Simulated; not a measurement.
# 2H-MoOS monolayer in a perpendicular field

Wanted: the out-of-plane response of the 2H-MoOS monolayer. A positive field points along +c.

Calculated with an electronic-structure code; plane-wave DFT, PBE-D3(BJ), built-in PAW, in the first sound run; inputs show where later runs differ.

## Step 1: The structure

The cell holds 3 atoms: 1 S, 1 Mo and 1 O. Cell: a = 3.004 Å, b = 3.004 Å, c = 36.762 Å, α = 90.0°, β = 90.0°, γ = 120.0°. Vacuum lies along c.

## Step 2: Relaxation

The starting cell is a guess, so the in-plane lattice and the atoms are relaxed first, with the slab cut off from its images along the normal.

Input file input.yaml:

```yaml
crystal:
  lattice:
    - [3.003852, 0.0, 0.0]
    - [-1.501926, 2.6014121412, 0.0]
    - [0.0, 0.0, 36.7618158932]
  atoms:
    - { symbol: S, position: [0.3333333333, 0.6666666667, 0.4610762441] }
    - { symbol: Mo, position: [0.0, 0.0, 0.5083815921] }
    - { symbol: O, position: [0.3333333333, 0.6666666667, 0.5389237559] }
  periodic: [true, true, false]
kpoints:
  mp_grid: { grid: [12, 12, 1] }
hamiltonian:
  xc: pbe
  dispersion: d3bj
scf:
  occupations: { method: fermi_dirac, width: 0.05 }
  convergence: { dr2_threshold: 1.0e-09 }
relax:
  f_tol: 0.004
  max_steps: 90
  cell: {}
output:
  write_potential: true
  write_density: true
  volumetric_format: npy
```

Run with:

```console
> dft run input.yaml --threads 2 --pin off --max-ram 3072MiB --backend cpu --events-out ev --progress --plain --runs-dir out
```

Numbers of over 12 decimals in the logs are rounded to 6 here.

The program printed:

```text
Warning: relax.cell: scf.convergence.dr2_threshold = 1e-9 eV is looser than the 1.81349631353e-10 eV advised for a relaxation that steers and ends on the stress (1e-10 eV for each atom of the cell: 3, times the square of relax.cell.stress_2d_tol = 0.05 N/m over 12.9 Å (the atoms' height at the walk's start and 5 Å past either face), 3.887e-2 GPa, over a crystal's default 0.05). What an SCF threshold leaves in a stress goes as its square root, and in the free energy as the threshold itself, and one threshold admits the most on a small cell: [figures from the program's tests cut] Set scf.convergence.dr2_threshold to 1.81349631353e-10 eV or tighter. [rest of the remark cut]
Engine: dft, x86_64-unknown-linux-gnu
Pseudopotentials: kind: paw
Pseudopotential: S, paw, valence charge 6, recommended cutoff 420 eV (normal), S.paw
Pseudopotential: Mo, paw, valence charge 14, recommended cutoff 420 eV (normal), Mo.paw
Pseudopotential: O, paw, valence charge 6, recommended cutoff 420 eV (normal), O.paw
Functional definition: PBE
  parameter kappa = 0.804
  parameter beta = 0.066725
  exchange = pbe_x(kappa = kappa, mu = beta*pi^2/3)
  correlation = pbe_c(beta = beta)
Crystal: 3 atoms, lattice volume = 287.266 Å³
Basis set: ecut = 420 eV, 5439 PW (Γ), exchange–correlation on 48×48×500 points (8 copies of the dense FFT grid, shifted against one another)
Bands: 17, of which v1, the nominal top of the filled ones, is band 13 counted from 1 (12 counted from 0)
Symmetry: 6 space group operations
Space group: P3m1 (ITA 156), of the structure as read, at distance tolerance 6.6e-5 Å
k-points: 19 of 144 (time reversal used)
Non-local potential: S, projectors of the file, l = 0: 2, l = 1: 2, l = 2: 2
Non-local potential: Mo, projectors of the file, l = 0: 3, l = 1: 2, l = 2: 2, l = 3: 1
Non-local potential: O, projectors of the file, l = 0: 2, l = 1: 2, l = 2: 1
PAW form: soft (Blöchl's): semilocal exchange-correlation on the pseudo side does not see the compensation charge
PAW one-centre angular grid: S, 110 points (default); XC on 64 Gauss nodes
PAW one-centre angular grid: Mo, 590 points (default); XC on 64 Gauss nodes
PAW one-centre angular grid: O, 110 points (default); XC on 64 Gauss nodes
Initial density: superposition of atomic densities (neutral atoms: chi_scale 0, normalization atom), corrected by the library's trained network
Initial wavefunctions: pseudopotential atomic-orbital guess
Functional: x = pbe(κ = 0.804, μ = 0.219515), c = pbe(β = 0.066725)
SCF iter   1: F=—  HF=-6427.547176 eV  |F-HF|=—  |Δ(HF+E_count)|=         —  Δρ=3.84e-3  dr2=3.45e-2  ethr=1.77e-3  ⟨swp⟩=16.4  Hψ=3436  notcnv=0
preconditioner: auto → Resta (q_TF=auto, 1.828 Å⁻¹)  ε∞=2.1  [insulator: Δε(μ)=1.005 eV  Ē_g=9.052 eV  σ=0.050 eV  W_gap=1.00  n_scr=20 (ndim 8)  ℏωp=9.3 eV  f_vac=0.825  D(μ)=0.00/eV (n_scr^D=0)  ε∞_Penn≈2.1  vacuum switching on, ρ_ref=5.9e-3 e/Å³]
SCF iter   2: F=—  HF=-6427.546215 eV  |F-HF|=—  |Δ(HF+E_count)|=   9.61e-4  Δρ=2.19e-3  dr2=1.34e-2  ethr=1.33e-4  ⟨swp⟩=3.9  Hψ=941  notcnv=0
SCF iter   3: F=—  HF=-6427.550580 eV  |F-HF|=—  |Δ(HF+E_count)|=   4.37e-3  Δρ=1.87e-3  dr2=4.50e-2  ethr=5.15e-5  ⟨swp⟩=3.5  Hψ=783  notcnv=0  recentre
SCF iter   4: F=—  HF=-6427.547275 eV  |F-HF|=—  |Δ(HF+E_count)|=   3.31e-3  Δρ=7.77e-4  dr2=3.85e-3  ethr=5.15e-5  ⟨swp⟩=2.6  Hψ=535  notcnv=0
SCF iter   5: F=—  HF=-6427.547184 eV  |F-HF|=—  |Δ(HF+E_count)|=   9.06e-5  Δρ=3.56e-4  dr2=3.42e-4  ethr=1.48e-5  ⟨swp⟩=2.6  Hψ=546  notcnv=0
SCF iter   6: F=—  HF=-6427.547236 eV  |F-HF|=—  |Δ(HF+E_count)|=   5.16e-5  Δρ=9.16e-5  dr2=1.91e-5  ethr=1.31e-6  ⟨swp⟩=3.4  Hψ=726  notcnv=0
SCF iter   7: F=—  HF=-6427.547249 eV  |F-HF|=—  |Δ(HF+E_count)|=   1.29e-5  Δρ=4.13e-5  dr2=4.76e-6  ethr=7.36e-8  ⟨swp⟩=3.7  Hψ=802  notcnv=0
SCF iter   8: F=—  HF=-6427.547255 eV  |F-HF|=—  |Δ(HF+E_count)|=   6.48e-6  Δρ=1.21e-5  dr2=3.18e-7  ethr=1.83e-8  ⟨swp⟩=2.4  Hψ=532  notcnv=0
SCF iter   9: F=—  HF=-6427.547218 eV  |F-HF|=—  |Δ(HF+E_count)|=   3.70e-5  Δρ=2.94e-6  dr2=2.42e-8  ethr=1.22e-9  ⟨swp⟩=3.1  Hψ=729  notcnv=0
SCF iter  10: F=-6427.547218 eV  HF=-6427.547218 eV  |F-HF|=4.73e-11  |Δ(HF+E_count)|=   2.79e-9  Δρ=4.28e-7  dr2=3.95e-10  ethr=3.85e-12  ⟨swp⟩=12.1  Hψ=3287  notcnv=0
SCF 1 converged in 10 iterations: F = -6427.547218 eV  dr2 = 3.95e-10
  greatest PAW one-centre occupation: 0.998 electrons in one spin orbital (limit 2), on the Mo atom at site 1 (counted from 0), in its partial waves of l = 0
relax step   1: F+E_penalty+E_count = -6427.54721806 eV  Δ(F+E_penalty+E_count) = +0.000e0 eV  max|allowed force component| = 2.085e0 eV/Å  Δτ_max = 0.0000 Å  P = -3.086 N/m  Ω = 287.266 Å³  fix = [c, alpha, beta]  reactions: c -0.000 N/m  (10 SCF iters, accepted)
Crystal: 3 atoms, lattice volume = 283.971 Å³
Basis set: ecut = 420 eV, 5391 PW (Γ), exchange–correlation on 48×48×500 points (8 copies of the dense FFT grid, shifted against one another)
Initial density: handed on by an earlier stage of this run
Initial wavefunctions: those handed on with the density
iter 1 solved again at ethr=8.93e-5 eV; its pass at ethr=3.10e-3 eV (dr2=2.32e-2 eV) is discarded
SCF iter   1: F=—  HF=-6427.660923 eV  |F-HF|=—  |Δ(HF+E_count)|=         —  Δρ=3.63e-3  dr2=2.79e-2  ethr=8.93e-5  ⟨swp⟩=3.4  Hψ=3497  notcnv=0
eigensolver tolerance schedule calibrated: the retry pair's looser diagonalisation under-reported the residual by θ = 0.17 (0.11/decade); ethr = c·dr2/N_el runs at the constant in force after the calibration composes with the one it found (an armed cap, an earlier calibration), c = 8.6e-2
preconditioner: auto → Resta (q_TF=auto, 1.832 Å⁻¹)  ε∞=2.0  [insulator: Δε(μ)=1.090 eV  Ē_g=9.394 eV  σ=0.050 eV  W_gap=1.00  n_scr=20 (ndim 8)  ℏωp=9.3 eV  f_vac=0.829  D(μ)=0.00/eV (n_scr^D=0)  ε∞_Penn≈2.0  vacuum switching on, ρ_ref=6.4e-3 e/Å³]
SCF iter   2: F=—  HF=-6427.659033 eV  |F-HF|=—  |Δ(HF+E_count)|=   1.89e-3  Δρ=2.12e-3  dr2=2.65e-2  ethr=8.93e-5  ⟨swp⟩=3.4  Hψ=610  notcnv=0
SCF iter   3: F=—  HF=-6427.659748 eV  |F-HF|=—  |Δ(HF+E_count)|=   7.15e-4  Δρ=1.70e-3  dr2=3.49e-2  ethr=8.75e-5  ⟨swp⟩=3.3  Hψ=642  notcnv=0
SCF iter   4: F=—  HF=-6427.656560 eV  |F-HF|=—  |Δ(HF+E_count)|=   3.19e-3  Δρ=4.55e-4  dr2=5.28e-4  ethr=8.75e-5  ⟨swp⟩=2.3  Hψ=573  notcnv=0
SCF iter   5: F=—  HF=-6427.656679 eV  |F-HF|=—  |Δ(HF+E_count)|=   1.18e-4  Δρ=2.36e-4  dr2=1.12e-4  ethr=1.74e-6  ⟨swp⟩=3.5  Hψ=749  notcnv=0
SCF iter   6: F=—  HF=-6427.656670 eV  |F-HF|=—  |Δ(HF+E_count)|=   8.90e-6  Δρ=6.13e-5  dr2=1.57e-5  ethr=3.70e-7  ⟨swp⟩=3.2  Hψ=658  notcnv=0
[...]
preconditioner: auto → Resta (q_TF=auto, 1.834 Å⁻¹)  ε∞=2.0  [insulator: Δε(μ)=1.268 eV  Ē_g=9.327 eV  σ=0.050 eV  W_gap=1.00  n_scr=20 (ndim 8)  ℏωp=9.4 eV  f_vac=0.826  D(μ)=0.00/eV (n_scr^D=0)  ε∞_Penn≈2.0  vacuum switching on, ρ_ref=6.3e-3 e/Å³]
SCF iter   2: F=—  HF=-6427.670587 eV  |F-HF|=—  |Δ(HF+E_count)|=   5.94e-4  Δρ=7.48e-4  dr2=1.00e-3  ethr=1.28e-5  ⟨swp⟩=2.9  Hψ=503  notcnv=0
SCF iter   3: F=—  HF=-6427.670628 eV  |F-HF|=—  |Δ(HF+E_count)|=   4.10e-5  Δρ=6.17e-4  dr2=1.42e-3  ethr=3.86e-6  ⟨swp⟩=2.8  Hψ=604  notcnv=0
SCF iter   4: F=—  HF=-6427.670443 eV  |F-HF|=—  |Δ(HF+E_count)|=   1.85e-4  Δρ=1.22e-4  dr2=1.18e-4  ethr=3.86e-6  ⟨swp⟩=3.4  Hψ=567  notcnv=0
SCF iter   5: F=—  HF=-6427.670436 eV  |F-HF|=—  |Δ(HF+E_count)|=   7.47e-6  Δρ=8.12e-5  dr2=4.57e-5  ethr=4.55e-7  ⟨swp⟩=3.1  Hψ=556  notcnv=0
SCF iter   6: F=—  HF=-6427.670436 eV  |F-HF|=—  |Δ(HF+E_count)|=   6.91e-7  Δρ=4.11e-5  dr2=1.18e-5  ethr=1.76e-7  ⟨swp⟩=1.4  Hψ=362  notcnv=0
SCF iter   7: F=—  HF=-6427.670437 eV  |F-HF|=—  |Δ(HF+E_count)|=   3.19e-7  Δρ=8.48e-6  dr2=1.44e-7  ethr=4.52e-8  ⟨swp⟩=3.0  Hψ=550  notcnv=0
SCF iter   8: F=—  HF=-6427.670400 eV  |F-HF|=—  |Δ(HF+E_count)|=   3.69e-5  Δρ=2.52e-6  dr2=2.76e-8  ethr=5.54e-10  ⟨swp⟩=3.8  Hψ=792  notcnv=0
SCF iter   9: F=—  HF=-6427.670400 eV  |F-HF|=—  |Δ(HF+E_count)|=   3.51e-9  Δρ=1.06e-6  dr2=7.57e-9  ethr=1.06e-10  ⟨swp⟩=2.7  Hψ=553  notcnv=0
SCF iter  10: F=-6427.670400 eV  HF=-6427.670400 eV  |F-HF|=1.23e-10  |Δ(HF+E_count)|=   1.10e-9  Δρ=2.18e-7  dr2=1.81e-10  ethr=3.85e-12  ⟨swp⟩=11.4  Hψ=3138  notcnv=0
SCF 3 converged in 10 iterations: F = -6427.670400 eV  dr2 = 1.81e-10
relax step   3: F+E_penalty+E_count = -6427.67039972 eV  Δ(F+E_penalty+E_count) = -1.373e-2 eV  max|allowed force component| = 1.452e-1 eV/Å  Δτ_max = 0.0343 Å  P = +0.085 N/m  Ω = 282.179 Å³  energy of the carried Pulay correction = +1.393e-3 eV  fix = [c, alpha, beta]  reactions: c +0.000 N/m  (10 SCF iters, accepted)
[...]
relax step   4: F+E_penalty+E_count = -6427.67114952 eV  Δ(F+E_penalty+E_count) = -7.498e-4 eV  max|allowed force component| = 5.072e-2 eV/Å  Δτ_max = 0.0074 Å  P = +0.084 N/m  Ω = 282.829 Å³  energy of the carried Pulay correction = +1.214e-3 eV  fix = [c, alpha, beta]  reactions: c +0.000 N/m  (9 SCF iters, accepted)
[...]
relax step   5: F+E_penalty+E_count = -6427.67113745 eV  Δ(F+E_penalty+E_count) = +1.208e-5 eV  max|allowed force component| = 5.008e-3 eV/Å  Δτ_max = 0.0009 Å  P = -0.032 N/m  Ω = 283.043 Å³  energy of the carried Pulay correction = +1.155e-3 eV  fix = [c, alpha, beta]  reactions: c -0.000 N/m  (8 SCF iters, accepted)
[...]
relax step   6: F+E_penalty+E_count = -6427.67116010 eV  Δ(F+E_penalty+E_count) = -2.265e-5 eV  max|allowed force component| = 1.898e-3 eV/Å  Δτ_max = 0.0001 Å  P = +0.007 N/m  Ω = 282.967 Å³  energy of the carried Pulay correction = +1.176e-3 eV  fix = [c, alpha, beta]  reactions: c +0.000 N/m  (6 SCF iters, accepted)
Basis set: ecut = 420 eV, 5391 PW (Γ), exchange–correlation on 40×40×500 points (8 copies of the dense FFT grid, shifted against one another)
Initial wavefunctions: pseudopotential atomic-orbital guess (no wavefunctions were taken with the density)
iter 1 solved again at ethr=2.17e-7 eV; its pass at ethr=3.10e-3 eV (dr2=5.64e-5 eV) is discarded
SCF iter   1: F=—  HF=-6427.670154 eV  |F-HF|=—  |Δ(HF+E_count)|=         —  Δρ=3.35e-5  dr2=5.23e-7  ethr=2.17e-7  ⟨swp⟩=6.8  Hψ=5245  notcnv=0
SCF iter   2: F=—  HF=-6427.670122 eV  |F-HF|=—  |Δ(HF+E_count)|=   3.17e-5  Δρ=1.80e-5  dr2=6.62e-7  ethr=2.01e-9  ⟨swp⟩=3.5  Hψ=768  notcnv=0
SCF iter   3: F=—  HF=-6427.670122 eV  |F-HF|=—  |Δ(HF+E_count)|=   1.07e-7  Δρ=1.32e-5  dr2=6.46e-7  ethr=2.01e-9  ⟨swp⟩=2.7  Hψ=531  notcnv=0
SCF iter   4: F=—  HF=-6427.670122 eV  |F-HF|=—  |Δ(HF+E_count)|=   1.03e-8  Δρ=4.01e-6  dr2=1.14e-7  ethr=2.01e-9  ⟨swp⟩=3.1  Hψ=527  notcnv=0
SCF iter   5: F=—  HF=-6427.670122 eV  |F-HF|=—  |Δ(HF+E_count)|=   2.34e-9  Δρ=1.61e-6  dr2=2.96e-9  ethr=4.39e-10  ⟨swp⟩=2.8  Hψ=528  notcnv=0
SCF iter   6: F=-6427.670122 eV  HF=-6427.670122 eV  |F-HF|=2.36e-10  |Δ(HF+E_count)|=   1.29e-9  Δρ=4.92e-7  dr2=2.36e-10  ethr=3.85e-12  ⟨swp⟩=16.6  Hψ=3293  notcnv=0
SCF 7 converged in 6 iterations: F = -6427.670122 eV  dr2 = 2.36e-10
relax step   7: F+E_penalty+E_count = -6427.67012245 eV  Δ(F+E_penalty+E_count) = +1.038e-3 eV  max|allowed force component| = 1.913e-3 eV/Å  Δτ_max = 0.0000 Å  P = -0.020 N/m  Ω = 282.967 Å³  fix = [c, alpha, beta]  reactions: c -0.000 N/m  stress off target by 1.99e-2 N/m on what of the cell is left free  SCF on the basis re-selected at this cell (its energy is not comparable with the rows above)  (6 SCF iters)
basis re-selected at this cell: Δ(F+E_penalty+E_count) = +1.038e-3 eV, ΔP = -0.027 N/m vs the last step (what re-selecting the basis moved, of the pressure what is left beyond the Pulay correction that the steps carried, after the strain that the cell walked since its last selection, with what the two solves' SCF thresholds leave and, on support functions, any second-order correction that the steps lacked; it is no measure of the basis error at this ecutwfc). The dense FFT grid was sized anew with the basis: this SCF ran on 20×20×250 points, the steps before it on 24×24×250, so part of this shift can come from that change (see relax.cell in the input reference). [rest of the remark cut]
SCF converged after 6 iterations
Free energy (F): -6427.670122 eV
Harris-Foulkes:  -6427.670122 eV  (|F-HF|=2.36e-10)
Internal energy: -6427.670122 eV  (E = F + TS)
E sigma→0 (E₀):  -6427.670122 eV
Entropy (-TS):   -0.000000 eV (-0.000 meV/atom)
Fermi energy:    -5.245437 eV
--- Per-component energies (eV) ---
  E_band       = -610.638496
  E_kinetic    = 723.059337
  E_local      = -64698.989505  (includes V_loc(G=0)·N_el)
  E_nonlocal   = 217.841837
  E_hartree    = 31870.847831
  E_xc         = -354.794010
  E_vxc        = -411.171446  (∫ρ·V_xc dr)
  E_paw        = -3958.507702  (= ΣΔE_a)
  E_vpaw       = -183.076652  (= ΣTr[D̂ρ^β])
  E_aug_tail   = 0.002468  (compensation charges beyond the density's cutoff)
  E_ewald      = 29773.590142
  E_disp       = -0.720522  (pairwise vdW)
  E_smearing   = -0.000000  (= −TS)
  E_closure    = -0.000000  (closes the sum)
  Σ components = -6427.670122   (vs F -6427.670122, Δ=0.00e0)
--- Forces (eV/Å), atoms counted from 1 ---
  atom   1  S     -0.00000000    -0.00000000    -0.00191290
  atom   2  Mo     0.00000000    -0.00000000     0.00177831
  atom   3  O      0.00000000    -0.00000000     0.00013348
  max |Σ_I F_I| component: 1.12e-6 eV/Å
--- 2D stress c σ (N/m, compression-positive) ---
       -0.019935       0.000000      -0.000000
        0.000000      -0.019935       0.000000
       -0.000000       0.000000      -0.000000
  P = ½ c Tr σ = -0.0199 N/m
--- Band table (eV; the first three rows and the last of 19) ---
  k-point 0: bands = [... 9 lower, -9.0979, -7.9702, -7.9702, -5.8342, -3.7215, -3.7215, -3.1006, -3.1006]
  k-point 1: bands = [... 9 lower, -9.1267, -8.1225, -8.0755, -5.9559, -3.7772, -3.6786, -3.3393, -3.0402]
  k-point 2: bands = [... 9 lower, -9.4566, -8.3480, -8.2643, -6.3709, -3.9826, -3.7237, -3.4464, -2.7396]
  k-point 18: bands = [... 9 lower, -10.5662, -9.6189, -8.8626, -6.8311, -4.6377, -3.0119, -2.4394, -1.7221]
  the weakly bound empty levels are not read free of the cell's end (no_gap_told)
--- Relaxed structure (6 steps of the walk, 6 accepted, 1 SCFs on fresh bases) ---
  F+E_penalty+E_count = -6427.67012245 eV   max|allowed force component| = 1.913e-3 eV/Å   (the final SCF, on the basis selected at the relaxed cell)
  cell:  # Å, volume = 282.9672 Å³
    - [2.981290, 0.0, 0]
    - [-1.490645, 2.581873, 0]
    - [0, 0, 36.7618158932]
  atoms:
    - { symbol: S, position: [0.333333, 0.666667, 0.462766] }
    - { symbol: Mo, position: [-1.9679866079005505e-18, -3.7007434155248937e-17, 0.507127] }
    - { symbol: O, position: [0.333333, 0.666667, 0.538488] }
```

Run time: 34 s. Hardware: 2 threads of AMD EPYC 7B13 (Zen 3), shared host; peak memory 0.58 GiB.

The steps of the relaxation:

| step | energy less that of the first step (eV) | largest force component (eV/Å) | volume (Å³) |
| --- | --- | --- | --- |
| 1 | 0.0000 | 2.0851 | 287.27 |
| 2 | -0.1095 | 0.7630 | 283.97 |
| 3 | -0.1232 | 0.1452 | 282.18 |
| 4 | -0.1239 | 0.0507 | 282.83 |
| 5 | -0.1239 | 0.0050 | 283.04 |
| 6 | -0.1239 | 0.0019 | 282.97 |
| 7* | -0.1229 | 0.0019 | 282.97 |

Relaxation steps marked * repeat the geometry before them on a plane-wave basis chosen anew for their cell, so energy and pressure can jump there.

Forces are held to the 6 operations that the run works with; a distortion that breaks them can't arise in this run.

| cell as run | before | after | change |
| --- | --- | --- | --- |
| a (Å) | 3.004 | 2.981 | -0.8 % |
| b (Å) | 3.004 | 2.981 | -0.8 % |

The atoms that moved most (Å, along periodic axes as changes of fractional coordinates times the final cell, across vacuum about the mean position):

| atom | dx | dy | dz | length |
| --- | --- | --- | --- | --- |
| S1 | 0.000 | 0.000 | 0.062 | 0.062 |
| Mo2 | 0.000 | 0.000 | -0.046 | 0.046 |
| O3 | 0.000 | 0.000 | -0.016 | 0.016 |

The relaxed structure:

```cif
data_structure
_symmetry_space_group_name_H-M 'P 1'
_symmetry_Int_Tables_number 1
_cell_length_a 2.9813
_cell_length_b 2.9813
_cell_length_c 36.7618
_cell_angle_alpha 90.000
_cell_angle_beta 90.000
_cell_angle_gamma 120.000
_cell_volume 282.97
loop_
_atom_site_label
_atom_site_type_symbol
_atom_site_fract_x
_atom_site_fract_y
_atom_site_fract_z
_atom_site_occupancy
S1 S 0.33333 0.66667 0.46277 1
Mo2 Mo 0.00000 0.00000 0.50713 1
O3 O 0.33333 0.66667 0.53849 1
```

The lattice constant a goes from 3.004 to 2.981 Å.

(Part 1 of 3 ends here.)

[Logs are printed without paths, hosts, clocks, repeated set-up lines and the standing remarks that a program may print on its own settings, such as how far it seeks lower states.]

[Hosts, paths, dates, database ids (printed as entryN), source tags and the programs' standing remarks are cut or masked in the printed files.]

[Maps of the electrostatic potential energy from the program leave out the sawtooth potential of an applied field or a dipole correction, so their vacuum need not be flat; planar profiles and work functions include it.]
